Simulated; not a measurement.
## Stack of 1T-PtSSe under alpha-Al2Se3 ferroelectric layer, upper layer turned by 180° in a perpendicular field

What dipole does a perpendicular field induce in the stack of 1T-PtSSe under alpha-Al2Se3 ferroelectric layer, upper layer turned by 180°, and does the gap follow? A positive field points along +c.

Method: plane-wave DFT, PBE-D3(BJ), built-in PAW.

## (1) The starting structure

The cell holds 8 atoms: 4 Se, 1 Pt, 1 S and 2 Al. Cell: a = 3.725 Å, b = 3.725 Å, c = 54.585 Å, α = 90.0°, β = 90.0°, γ = 120.0°. Regions: layer 1: 1T-PtSSe, 3 atoms (1 Se, 1 Pt and 1 S); layer 2: alpha-Al2Se3 ferroelectric layer, 5 atoms (3 Se and 2 Al). Vacuum lies along c.

## (2) Relaxing the slab

The starting cell is a guess, so the in-plane lattice and the atoms are relaxed first, with the slab cut off from its images along the normal.

File input.yaml:

```yaml
crystal:
  lattice:
    - [3.725, 0.0, 0.0]
    - [-1.8625, 3.2259446291, 0.0]
    - [0.0, 0.0, 54.5845261088]
  atoms:
    - { symbol: Se, position: [0.6666666667, 0.3333333333, 0.3920525014] }
    - { symbol: Pt, position: [0.0, 0.0, 0.4145493617] }
    - { symbol: S, position: [0.3333333333, 0.6666666667, 0.430935456] }
    - { symbol: Se, position: [0.3333333333, 0.6666666667, 0.4868120975] }
    - { symbol: Al, position: [0.0, 0.0, 0.5100785243] }
    - { symbol: Se, position: [0.0, 0.0, 0.5542302312] }
    - { symbol: Al, position: [0.6666666667, 0.3333333333, 0.5850472356] }
    - { symbol: Se, position: [0.3333333333, 0.6666666667, 0.6079474986] }
  periodic: [true, true, false]
kpoints:
  mp_grid: { grid: [12, 12, 1] }
hamiltonian:
  xc: pbe
  dispersion: d3bj
scf:
  occupations: { method: fermi_dirac, width: 0.05 }
  convergence: { dr2_threshold: 1.0e-09 }
relax:
  f_tol: 0.004
  max_steps: 90
  cell: {}
output:
  write_potential: true
  write_density: true
  volumetric_format: npy
```

On the command line:

```console
$ dft run input.yaml --threads 4 --pin off --max-ram 8192MiB --backend cpu --events-out ev --progress --plain --runs-dir out
```

Numbers of over 12 decimals in the logs are rounded to 6 here.

The program printed:

```text
Warning: relax.cell: scf.convergence.dr2_threshold = 1e-9 eV is looser than the 1.68575226957e-10 eV advised for a relaxation that steers and ends on the stress (1e-10 eV for each atom of the cell: 8, times the square of relax.cell.stress_2d_tol = 0.05 N/m over 21.8 Å (the atoms' height at the walk's start and 5 Å past either face), 2.295e-2 GPa, over a crystal's default 0.05). What an SCF threshold leaves in a stress goes as its square root, and in the free energy as the threshold itself, and one threshold admits the most on a small cell: [figures from the program's tests cut] Set scf.convergence.dr2_threshold to 1.68575226957e-10 eV or tighter. [rest of the remark cut]
Engine: dft, x86_64-unknown-linux-gnu
Pseudopotentials: kind: paw
Pseudopotential: Se, paw, valence charge 16, recommended cutoff 420 eV (normal), Se.paw
Pseudopotential: Pt, paw, valence charge 18, recommended cutoff 420 eV (normal), Pt.paw
Pseudopotential: S, paw, valence charge 6, recommended cutoff 420 eV (normal), S.paw
Pseudopotential: Al, paw, valence charge 3, recommended cutoff 420 eV (normal), Al.paw
Functional definition: PBE
  parameter kappa = 0.804
  parameter beta = 0.066725
  exchange = pbe_x(kappa = kappa, mu = beta*pi^2/3)
  correlation = pbe_c(beta = beta)
Crystal: 8 atoms, lattice volume = 655.923 Å³
Basis set: ecut = 420 eV, 12891 PW (Γ), exchange–correlation on 50×50×750 points (8 copies of the dense FFT grid, shifted against one another)
Bands: 57, of which v1, the nominal top of the filled ones, is band 47 counted from 1 (46 counted from 0)
Symmetry: 6 space group operations
Space group: P3m1 (ITA 156), of the structure as read, at distance tolerance 8.7e-5 Å
k-points: 19 of 144 (time reversal used)
Non-local potential: Se, projectors of the file, l = 0: 2, l = 1: 2, l = 2: 3, l = 3: 1
Non-local potential: Pt, projectors of the file, l = 0: 3, l = 1: 2, l = 2: 2, l = 3: 1
Non-local potential: S, projectors of the file, l = 0: 2, l = 1: 2, l = 2: 2
Non-local potential: Al, projectors of the file, l = 0: 2, l = 1: 2, l = 2: 1
PAW form: soft (Blöchl's): semilocal exchange-correlation on the pseudo side does not see the compensation charge
PAW one-centre angular grid: Se, 590 points (default); XC on 64 Gauss nodes
PAW one-centre angular grid: Pt, 590 points (default); XC on 64 Gauss nodes
PAW one-centre angular grid: S, 110 points (default); XC on 64 Gauss nodes
PAW one-centre angular grid: Al, 110 points (default); XC on 64 Gauss nodes
Initial density: superposition of atomic densities (neutral atoms: chi_scale 0, normalization atom), corrected by the library's trained network
Initial wavefunctions: pseudopotential atomic-orbital guess
Functional: x = pbe(κ = 0.804, μ = 0.219515), c = pbe(β = 0.066725)
SCF iter   1: F=—  HF=-36383.308235 eV  |F-HF|=—  |Δ(HF+E_count)|=         —  Δρ=2.10e-3  dr2=7.91e-1  ethr=1.77e-3  ⟨swp⟩=15.3  Hψ=6762  notcnv=0  defer=21
preconditioner: auto → Resta (q_TF=auto, 1.974 Å⁻¹)  ε∞=2.1  [insulator: Δε(μ)=0.883 eV  Ē_g=9.481 eV  σ=0.050 eV  W_gap=1.00  n_scr=64 (ndim 8)  ℏωp=9.8 eV  f_vac=0.718  D(μ)=0.00/eV (n_scr^D=0)  ε∞_Penn≈2.1  vacuum switching on, ρ_ref=6.5e-3 e/Å³]
SCF iter   2: F=—  HF=-36385.211093 eV  |F-HF|=—  |Δ(HF+E_count)|=    1.90e0  Δρ=2.76e-2  dr2=3.49e2  ethr=8.42e-4  ⟨swp⟩=5.2  Hψ=1952  notcnv=0  defer=60  recentre
preconditioner: auto → LDOS  [metal: Δε(μ)=0.045 eV  Ē_g=9.425 eV  σ=0.050 eV  W_gap=0.22  n_scr=64 (ndim 8)  ℏωp=9.8 eV  f_vac=0.718  D(μ)=6.48/eV (n_scr^D=22)  β→1.0]
SCF iter   3: F=—  HF=-36383.299733 eV  |F-HF|=—  |Δ(HF+E_count)|=    1.91e0  Δρ=1.73e-3  dr2=6.71e-1  ethr=8.42e-4  ⟨swp⟩=4.3  Hψ=1755  notcnv=0  defer=51
SCF iter   4: F=—  HF=-36383.278954 eV  |F-HF|=—  |Δ(HF+E_count)|=   2.08e-2  Δρ=1.37e-3  dr2=4.59e-1  ethr=7.14e-4  ⟨swp⟩=1.5  Hψ=1325  notcnv=0  defer=55
SCF iter   5: F=—  HF=-36383.261998 eV  |F-HF|=—  |Δ(HF+E_count)|=   1.70e-2  Δρ=1.00e-3  dr2=2.86e-1  ethr=4.89e-4  ⟨swp⟩=2.6  Hψ=1268  notcnv=0  defer=60
SCF iter   6: F=—  HF=-36383.256169 eV  |F-HF|=—  |Δ(HF+E_count)|=   5.83e-3  Δρ=7.90e-4  dr2=2.19e-1  ethr=3.04e-4  ⟨swp⟩=1.8  Hψ=1315  notcnv=0  defer=80
SCF iter   7: F=—  HF=-36383.252724 eV  |F-HF|=—  |Δ(HF+E_count)|=   3.44e-3  Δρ=7.00e-4  dr2=1.91e-1  ethr=2.33e-4  ⟨swp⟩=1.7  Hψ=1150  notcnv=0  defer=84
SCF iter   8: F=—  HF=-36383.249009 eV  |F-HF|=—  |Δ(HF+E_count)|=   3.72e-3  Δρ=6.06e-4  dr2=1.55e-1  ethr=2.03e-4  ⟨swp⟩=1.4  Hψ=1048  notcnv=0  defer=84
SCF iter   9: F=—  HF=-36383.245290 eV  |F-HF|=—  |Δ(HF+E_count)|=   3.72e-3  Δρ=5.35e-4  dr2=1.25e-1  ethr=1.65e-4  ⟨swp⟩=1.6  Hψ=1051  notcnv=0  defer=84
SCF iter  10: F=—  HF=-36383.238750 eV  |F-HF|=—  |Δ(HF+E_count)|=   6.54e-3  Δρ=4.31e-4  dr2=4.90e-2  ethr=1.33e-4  ⟨swp⟩=2.6  Hψ=1241  notcnv=0  defer=84
SCF iter  11: F=—  HF=-36383.237093 eV  |F-HF|=—  |Δ(HF+E_count)|=   1.66e-3  Δρ=5.55e-4  dr2=6.36e-2  ethr=5.22e-5  ⟨swp⟩=3.0  Hψ=1512  notcnv=0  defer=74
SCF iter  12: F=—  HF=-36383.235151 eV  |F-HF|=—  |Δ(HF+E_count)|=   1.94e-3  Δρ=1.40e-4  dr2=4.77e-4  ethr=5.22e-5  ⟨swp⟩=1.4  Hψ=1035  notcnv=0  defer=74
SCF iter  13: F=—  HF=-36383.235318 eV  |F-HF|=—  |Δ(HF+E_count)|=   1.67e-4  Δρ=1.31e-4  dr2=4.06e-3  ethr=5.07e-7  ⟨swp⟩=3.1  Hψ=1829  notcnv=0  defer=74
SCF iter  14: F=—  HF=-36383.235247 eV  |F-HF|=—  |Δ(HF+E_count)|=   7.04e-5  Δρ=9.09e-5  dr2=2.89e-3  ethr=5.07e-7  ⟨swp⟩=2.3  Hψ=1164  notcnv=0  defer=74
SCF iter  15: F=—  HF=-36383.235157 eV  |F-HF|=—  |Δ(HF+E_count)|=   9.02e-5  Δρ=9.37e-6  dr2=9.80e-6  ethr=5.07e-7  ⟨swp⟩=1.6  Hψ=1047  notcnv=0  defer=74
SCF iter  16: F=—  HF=-36383.235118 eV  |F-HF|=—  |Δ(HF+E_count)|=   3.88e-5  Δρ=7.43e-6  dr2=7.32e-6  ethr=1.04e-8  ⟨swp⟩=3.1  Hψ=1779  notcnv=0  defer=74
SCF iter  17: F=—  HF=-36383.235070 eV  |F-HF|=—  |Δ(HF+E_count)|=   4.84e-5  Δρ=4.14e-6  dr2=1.61e-6  ethr=7.79e-9  ⟨swp⟩=1.5  Hψ=1094  notcnv=0  defer=74
SCF iter  18: F=—  HF=-36383.235070 eV  |F-HF|=—  |Δ(HF+E_count)|=   4.17e-8  Δρ=1.73e-6  dr2=4.66e-8  ethr=1.71e-9  ⟨swp⟩=2.3  Hψ=1378  notcnv=0  defer=74
SCF iter  19: F=—  HF=-36383.235070 eV  |F-HF|=—  |Δ(HF+E_count)|=  4.80e-10  Δρ=7.22e-7  dr2=2.20e-8  ethr=4.95e-11  ⟨swp⟩=3.0  Hψ=1832  notcnv=0  defer=74
SCF iter  20: F=—  HF=-36383.235070 eV  |F-HF|=—  |Δ(HF+E_count)|=  5.82e-10  Δρ=1.81e-7  dr2=2.01e-9  ethr=2.34e-11  ⟨swp⟩=3.1  Hψ=1720  notcnv=0  defer=74
SCF iter  21: F=-36383.235070 eV  HF=-36383.235070 eV  |F-HF|=3.06e-10  |Δ(HF+E_count)|=  8.73e-11  Δρ=9.45e-8  dr2=1.73e-10  ethr=1.06e-12  ⟨swp⟩=11.4  Hψ=7487  notcnv=0
SCF 1 converged in 21 iterations: F = -36383.235070 eV  dr2 = 1.73e-10
[...]
relax step   5: F+E_penalty+E_count = -36383.90017545 eV  Δ(F+E_penalty+E_count) = +2.876e-3 eV  max|allowed force component| = 3.089e-1 eV/Å  Δτ_max = 0.0587 Å  P = +0.327 N/m  Ω = 642.324 Å³  energy of the carried Pulay correction = +5.981e-4 eV  fix = [c, alpha, beta]  (11 SCF iters, rejected (line search))
[...]
relax step   6: F+E_penalty+E_count = -36383.90496223 eV  Δ(F+E_penalty+E_count) = -1.911e-3 eV  max|allowed force component| = 3.612e-2 eV/Å  Δτ_max = 0.0280 Å  P = -0.004 N/m  Ω = 644.031 Å³  energy of the carried Pulay correction = +5.223e-4 eV  fix = [c, alpha, beta]  reactions: c -0.000 N/m  (11 SCF iters, accepted)
[...]
relax step   7: F+E_penalty+E_count = -36383.90586450 eV  Δ(F+E_penalty+E_count) = -9.023e-4 eV  max|allowed force component| = 2.185e-2 eV/Å  Δτ_max = 0.0353 Å  P = +0.019 N/m  Ω = 643.502 Å³  energy of the carried Pulay correction = +5.457e-4 eV  fix = [c, alpha, beta]  reactions: c +0.000 N/m  (10 SCF iters, accepted)
[...]
relax step   8: F+E_penalty+E_count = -36383.90595917 eV  Δ(F+E_penalty+E_count) = -9.467e-5 eV  max|allowed force component| = 2.067e-2 eV/Å  Δτ_max = 0.0140 Å  P = -0.010 N/m  Ω = 643.607 Å³  energy of the carried Pulay correction = +5.411e-4 eV  fix = [c, alpha, beta]  reactions: c -0.000 N/m  (9 SCF iters, accepted)
[...]
relax step   9: F+E_penalty+E_count = -36383.90599668 eV  Δ(F+E_penalty+E_count) = -3.752e-5 eV  max|allowed force component| = 5.903e-4 eV/Å  Δτ_max = 0.0029 Å  P = +0.004 N/m  Ω = 643.516 Å³  energy of the carried Pulay correction = +5.451e-4 eV  fix = [c, alpha, beta]  reactions: c +0.000 N/m  (8 SCF iters, accepted)
Initial wavefunctions: pseudopotential atomic-orbital guess (no wavefunctions were taken with the density)
iter 1 solved again at ethr=4.09e-7 eV; its pass at ethr=3.10e-3 eV (dr2=3.85e-4 eV) is discarded
SCF iter   1: F=—  HF=-36383.905482 eV  |F-HF|=—  |Δ(HF+E_count)|=         —  Δρ=1.20e-5  dr2=1.62e-7  ethr=4.09e-7  ⟨swp⟩=5.7  Hψ=11030  notcnv=0
eigensolver tolerance schedule: the retry pair's looser diagonalisation over-reported the residual by 2379.56 of it (diagonalisation noise at 0.46 of the residual, at the tolerance the schedule requests for it); recorded, not acted on — ethr = c·dr2/N_el stays at c = 1.0e-1
preconditioner: auto → LDOS  [insulator: Δε(μ)=0.179 eV  Ē_g=9.435 eV  σ=0.050 eV  W_gap=0.71  n_scr=64 (ndim 8)  ℏωp=9.9 eV  f_vac=0.710  D(μ)=0.62/eV (n_scr^D=6)  ε∞_Penn≈2.1  β→1.0]
SCF iter   2: F=—  HF=-36383.905490 eV  |F-HF|=—  |Δ(HF+E_count)|=   8.26e-6  Δρ=3.07e-6  dr2=1.37e-7  ethr=1.72e-10  ⟨swp⟩=5.1  Hψ=3620  notcnv=0
SCF iter   3: F=—  HF=-36383.905490 eV  |F-HF|=—  |Δ(HF+E_count)|=   3.56e-8  Δρ=1.61e-6  dr2=9.55e-8  ethr=1.45e-10  ⟨swp⟩=3.0  Hψ=2250  notcnv=0
SCF iter   4: F=—  HF=-36383.905490 eV  |F-HF|=—  |Δ(HF+E_count)|=   1.06e-8  Δρ=6.37e-7  dr2=8.26e-9  ethr=1.02e-10  ⟨swp⟩=3.0  Hψ=1706  notcnv=0
SCF iter   5: F=—  HF=-36383.905490 eV  |F-HF|=—  |Δ(HF+E_count)|=  8.29e-10  Δρ=2.97e-7  dr2=3.09e-9  ethr=8.79e-12  ⟨swp⟩=3.3  Hψ=2034  notcnv=0
SCF iter   6: F=-36383.905490 eV  HF=-36383.905490 eV  |F-HF|=4.07e-10  |Δ(HF+E_count)|=  8.73e-11  Δρ=1.16e-7  dr2=2.31e-10  ethr=1.06e-12  ⟨swp⟩=16.3  Hψ=8927  notcnv=0
SCF 10 converged in 6 iterations: F = -36383.905490 eV  dr2 = 2.31e-10
relax step  10: F+E_penalty+E_count = -36383.90548985 eV  Δ(F+E_penalty+E_count) = +5.068e-4 eV  max|allowed force component| = 6.101e-4 eV/Å  Δτ_max = 0.0000 Å  P = -0.001 N/m  Ω = 643.516 Å³  fix = [c, alpha, beta]  reactions: c -0.000 N/m  stress off target by 1.10e-3 N/m on what of the cell is left free  SCF on the basis re-selected at this cell (its energy is not comparable with the rows above)  (6 SCF iters)
basis re-selected at this cell: Δ(F+E_penalty+E_count) = +5.068e-4 eV, ΔP = -0.005 N/m vs the last step (what re-selecting the basis moved, of the pressure what is left beyond the Pulay correction that the steps carried, after the strain that the cell walked since its last selection, with what the two solves' SCF thresholds leave and, on support functions, any second-order correction that the steps lacked; it is no m [...]
WARN: The output density's exchange-correlation potential varies sharply where the density is thin. Do not read a vacuum level from v_tot or v_xc, or from such a field of the output density. On a cell that repeats whose density bears no net charge and no dipole along the vacuum's axis use v_es (v_loc + v_h of the components); under efield.dipole_correction with no amplitude use v_es + v_field, which holds any externa [...]
SCF converged after 6 iterations
Free energy (F): -36383.905490 eV
Harris-Foulkes:  -36383.905490 eV  (|F-HF|=4.07e-10)
Internal energy: -36383.899502 eV  (E = F + TS)
E sigma→0 (E₀):  -36383.902496 eV
Entropy (-TS):   -0.005988 eV (-0.748 meV/atom)
Fermi energy:    -5.208137 eV
--- Per-component energies (eV) ---
  E_band       = -3186.422535
  E_kinetic    = 1266.583769
  E_local      = -579986.675412  (includes V_loc(G=0)·N_el)
  E_nonlocal   = -2136.661920
  E_hartree    = 288968.098299
  E_xc         = -856.646456
  E_vxc        = -842.817983  (∫ρ·V_xc dr)
  E_paw        = -18632.823000  (= ΣΔE_a)
  E_vpaw       = 576.958304  (= ΣTr[D̂ρ^β])
  E_aug_tail   = -0.002151  (compensation charges beyond the density's cutoff)
  E_ewald      = 274996.631489
  E_disp       = -2.404120  (pairwise vdW)
  E_smearing   = -0.005988  (= −TS)
  E_closure    = -0.000000  (closes the sum)
  Σ components = -36383.905490   (vs F -36383.905490, Δ=0.00e0)
--- Forces (eV/Å), atoms counted from 1 ---
  atom   1  Se     0.00000000     0.00000000     0.00015578
  atom   2  Pt    -0.00000000    -0.00000000    -0.00012613
  atom   3  S     -0.00000000    -0.00000000     0.00036071
  atom   4  Se     0.00000000     0.00000000    -0.00051682
  atom   5  Al    -0.00000000    -0.00000000     0.00061023
  atom   6  Se     0.00000000     0.00000000    -0.00053987
  atom   7  Al     0.00000000     0.00000000     0.00012408
  atom   8  Se    -0.00000000    -0.00000000    -0.00006671
  max |Σ_I F_I| component: 1.28e-6 eV/Å
--- 2D stress c σ (N/m, compression-positive) ---
       -0.001096      -0.000000      -0.000000
       -0.000000      -0.001096      -0.000000
       -0.000000      -0.000000      -0.000000
  P = ½ c Tr σ = -0.0011 N/m
--- Band table (eV; the first three rows and the last of 19) ---
  k-point 0: bands = [... 43 lower, -5.8063, -5.8063, -5.3364, -5.3364, -3.6138, -3.6138, -3.2684, -2.1019, ... 6 higher]
  k-point 1: bands = [... 43 lower, -6.2501, -6.0019, -5.7178, -5.3050, -4.0645, -3.7271, -2.8495, -1.7446, ... 6 higher]
  k-point 2: bands = [... 43 lower, -6.4380, -6.3813, -6.2997, -5.3523, -4.8424, -3.9343, -2.4510, -1.8292, ... 6 higher]
  k-point 18: bands = [... 43 lower, -7.6602, -7.4836, -7.3254, -5.9223, -4.9319, -4.5141, -3.3693, -2.2499, ... 6 higher]
  the weakly bound empty levels are not read free of the cell's end (no_gap_told)
--- Relaxed structure (9 steps of the walk, 8 accepted, 1 SCFs on fresh bases) ---
  F+E_penalty+E_count = -36383.90548985 eV   max|allowed force component| = 6.101e-4 eV/Å   (the final SCF, on the basis selected at the relaxed cell)
  cell:  # Å, volume = 643.5159 Å³
    - [3.689602, 0, 0]
    - [-1.844801, 3.195289, 0]
    - [0, 0, 54.5845261088]
  atoms:
    - { symbol: Se, position: [0.666667, 0.333333, 0.382547] }
    - { symbol: Pt, position: [-2.0995836866114388e-17, -3.7365744464034354e-17, 0.406590] }
    - { symbol: S, position: [0.333333, 0.666667, 0.428214] }
    - { symbol: Se, position: [0.333333, 0.666667, 0.494244] }
    - { symbol: Al, position: [-1.6792014300649424e-17, -2.895809933310442e-17, 0.515546] }
    - { symbol: Se, position: [-1.7342574358527426e-17, -3.0059219448860425e-17, 0.557939] }
    - { symbol: Al, position: [0.666667, 0.333333, 0.586776] }
    - { symbol: Se, position: [0.333333, 0.666667, 0.609798] }
```

The job ended after 6.8 min (4 threads of Intel Xeon at 2.50GHz (Skylake/Cascade Lake), shared host; peak memory 1.5 GiB).

Relaxation path:

```
step  energy less that of the first step (eV)  largest force component (eV/Å)  volume (Å³)
   1                                   0.0000                          2.2513       655.92
   2                                  -0.5576                          0.4502       655.69
   3                                  -0.6551                          0.1161       650.25
   4                                  -0.6680                          0.0672       645.13
   5                                  -0.6651                          0.3089       642.32
   6                                  -0.6699                          0.0361       644.03
   7                                  -0.6708                          0.0219       643.50
   8                                  -0.6709                          0.0207       643.61
   9                                  -0.6709                          0.0006       643.52
 10*                                  -0.6704                          0.0006       643.52
```

Relaxation steps marked * repeat the geometry before them on a plane-wave basis chosen anew for their cell, so energy and pressure can jump there. Relaxation step 5 was tried and not accepted.

Forces are held to the 6 operations that the run works with; a distortion that breaks them can't arise in this run.

```csv
cell as run,before,after,change
a (Å),3.725,3.690,-1.0 %
b (Å),3.725,3.690,-1.0 %
```

The atoms that moved most (Å, along periodic axes as changes of fractional coordinates times the final cell, across vacuum about the mean position):

```csv
atom,dx,dy,dz,length
Se1,0.000,0.000,-0.519,0.519
Pt2,0.000,0.000,-0.434,0.434
Se4,0.000,0.000,0.406,0.406
Al5,0.000,0.000,0.298,0.298
Se6,0.000,0.000,0.202,0.202
S3,0.000,0.000,-0.149,0.149
Se8,0.000,0.000,0.101,0.101
Al7,0.000,0.000,0.094,0.094
```

This step gave:

```yaml
energy_at_zero_smearing: -36383.9025 eV
```

The lattice constant a goes from 3.725 to 3.690 Å.

[end of part 1 of 2]

[Logs are printed without paths, hosts, clocks, repeated set-up lines and the standing remarks that a program may print on its own settings, such as how far it seeks lower states.]

[Hosts, paths, dates, database ids (printed as entryN), source tags and the programs' standing remarks are cut or masked in the printed files.]

[Maps of the electrostatic potential energy from the program leave out the sawtooth potential of an applied field or a dipole correction, so their vacuum need not be flat; planar profiles and work functions include it.]
